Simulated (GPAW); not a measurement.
## 1T-MnSTe monolayer: dipole along the normal against field, fitted and tested on a withheld row

System: 1T-MnSTe monolayer, 1 Te, 1 Mn and 1 S in the cell. Cell as run: a = 3.546, b = 3.546, c = 20.887 Å, angles 90.0, 90.0, 120.0°, 3 atoms. From the study “Screening of a field by 1T-MnSTe monolayer”.

Method: GPAW, PAW setups; layer in a repeated cell with vacuum, relaxation of atoms and in-plane cell; induced dipole against applied field (GPAW 26.7.0). Settings shared by all rows: cutoff 400 eV. The relaxation of atoms and cell ran in a fully periodic cell without the dipole layer, so the atoms of this polar layer felt a small spurious field. One magnetic start was tried; another order may lie lower. The layer's cell and atoms come from the relaxation; spin-orbit coupling and temperature are left out.

Computed values, one withheld:

| field (V/Å) | dipole along the normal (e·Å) |
| --- | --- |
| -0.2 | -0.1291 |
| -0.1 | -0.0974 |
| -0.05 | -0.0816 |
| 0 | -0.0661 |
| 0.05 | -0.0499 |
| 0.1 | -0.0340 |
| 0.2 | ? |
| 0.3 | 0.0296 |

Q: Choose a law, fit it, and give the withheld dipole along the normal (field = 0.2 V/Å).

**Law.** In a weak field the induced dipole is proportional to the field, so the points should lie on a straight line whose intercept is the permanent dipole. In symbols, p = c0 + c1 F, with dipole along the normal in e·Å.

**Fit.** Least squares on 7 rows: the means are 0.0142857 for F and -0.0612143 for the value; the sums about the means are Sxx = 0.153571 and Sxy = 0.0487464. So c1 = Sxy/Sxx = 0.317419 and c0 = -0.0612143 − c1 × 0.0142857 = -0.065749.

| field (V/Å) | computed | fit | computed − fit |
| --- | --- | --- | --- |
| -0.2 | -0.1291 | -0.12923 | 0.00013 |
| -0.1 | -0.0974 | -0.09749 | 0.00009 |
| -0.05 | -0.0816 | -0.08162 | 0.00002 |
| 0 | -0.0661 | -0.06575 | -0.00035 |
| 0.05 | -0.0499 | -0.04988 | -0.00002 |
| 0.1 | -0.0340 | -0.03401 | 0.00001 |
| 0.3 | 0.0296 | 0.02948 | 0.00012 |

The slope, 0.317 e Å²/V, is the response of the cell; times 14.40 eV Å it is a polarisability volume α of 4.57 Å³. Over the cell's area of 10.89 Å², 4πα/A = 5.27 Å, which in a slab model is d (1 − 1/ε).

**Prediction.** At field = 0.2 V/Å the law predicts -0.00227 e·Å. The computed value is -0.0022 e·Å, within one unit of its last digit of the prediction. The row lies between fitted rows, so this is an interpolation. The miss is of the size of the rounding of the printed values.

Measured cost of this study's runs, whether or not they are used above (GPAW, whole script, PBE, spin-polarised, MnTeS, 3 atoms, k-mesh 9×9, cutoff 400 eV): 8 runs, 67 s to 4.7 min each, on 1 thread of Arm Neoverse V2, shared host.

[Hosts, paths, dates, database ids (printed as entryN), source tags and the programs' standing remarks are cut or masked in the printed files.]
